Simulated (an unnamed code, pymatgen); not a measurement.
**Powder indexing, worked**

A single-phase powder gives the lines below with neutrons of λ = 1 Å. It contains Rh and Na. Its calculated density is 6.28 g/cm³.

The pattern is calculated, not measured: kinematic powder neutron diffraction, constant wavelength, bound coherent scattering lengths of natural elements, Lorentz factor 1/(sin² θ cos θ), nuclear scattering alone (pymatgen; no thermal factor). Listed are lines of intensity 1 or more between 0° and 75°.

```csv
2θ (°),I
11.453,6.4
23.022,29.1
24.069,23.4
26.729,100.0
33.550,24.9
42.340,28.0
42.790,42.0
44.008,2.9
47.045,7.8
48.737,43.9
49.292,6.3
50.780,31.3
53.525,11.0
55.071,10.5
55.947,2.0
61.770,23.0
65.129,27.9
65.463,21.1
66.960,7.8
68.194,40.0
70.511,7.3
71.837,14.3
73.549,4.0
```

**Task.** Index the lines, give the cell and say what the absences tell of the space group.

The lines index on hexagonal axes, where 1/d² = 4(h² + hk + k²)/(3a²) + l²/c². Least squares over the listed lines gives 4/(3a²) = 0.173895 and 1/c² = 0.039822 Å⁻².

| 2θ (°) | 1/d² obs | hkl | 1/d² calc |
| --- | --- | --- | --- |
| 11.453 | 0.03982 | 001 | 0.03982 |
| 23.022 | 0.15929 | 002 | 0.15929 |
| 24.069 | 0.17389 | 100 | 0.17389 |
| 26.729 | 0.21371 | 101 | 0.21372 |
| 33.550 | 0.33319 | 102 | 0.33318 |
| 42.340 | 0.52168 | 110 | 0.52168 |
| 42.790 | 0.53230 | 103 | 0.53230 |
| 44.008 | 0.56151 | 111 | 0.56151 |
| 47.045 | 0.63715 | 004 | 0.63716 |
| 48.737 | 0.68097 | 112 | 0.68097 |
| 49.292 | 0.69559 | 200 | 0.69558 |
| 50.780 | 0.73540 | 201 | 0.73540 |
| 53.525 | 0.81106 | 104 | 0.81105 |
| 55.071 | 0.85488 | 202 | 0.85487 |
| 55.947 | 0.88008 | 113 | 0.88009 |
| 61.770 | 1.05398 | 203 | 1.05398 |
| 65.129 | 1.15885 | 114 | 1.15884 |
| 65.463 | 1.16944 | 105 | 1.16945 |
| 66.960 | 1.21725 | 210 | 1.21726 |
| 68.194 | 1.25707 | 211 | 1.25708 |
| 70.511 | 1.33275 | 204 | 1.33274 |
| 71.837 | 1.37656 | 212 | 1.37655 |
| 73.549 | 1.43361 | 006 | 1.43361 |

Cell: a = 2.7690 Å, c = 5.0111 Å; volume 33.3 Å³.

In the true structure no condition holds for general hkl: the lattice is primitive. The space group sets no further condition on zones or rows. Absences alone leave P3, P-3, P312, P321, P3m1, P31m, P-31m, P-3m1, P6, P-6, P6/m, P622, P6mm, P-6m2, P-62m and P6/mmm; intensities must choose among them.

The cell's mass is ρV/1.6605 = 126 u, which 1 × NaRh (125.90 u each) matches.

The pattern was computed from this structure, NaRh, P-6m2 (no. 187):

| site | atom | x | y | z |
| --- | --- | --- | --- | --- |
| 1e | Rh | 2/3 | 1/3 | 0 |
| 1b | Na | 0 | 0 | 1/2 |

A made-up structure: cell and coordinates come from a PBE relaxation of a made-up starting structure.

What the underlying runs cost (NaRh), all on 4 threads of Arm Neoverse V2, shared host:

| program | run | level | atoms | k-mesh | cutoff | wall time |
| --- | --- | --- | --- | --- | --- | --- |
| pymatgen | neutron powder pattern | – | – | – | – | 1.2 s |
| unnamed code | cell relaxation | PBE | 2 | 10×10×6 | 420 eV | 4.7 s |

[Logs are printed without paths, hosts, clocks, repeated set-up lines and the standing remarks that a program may print on its own settings, such as how far it seeks lower states.]

[A formula made up here can match a known compound.]
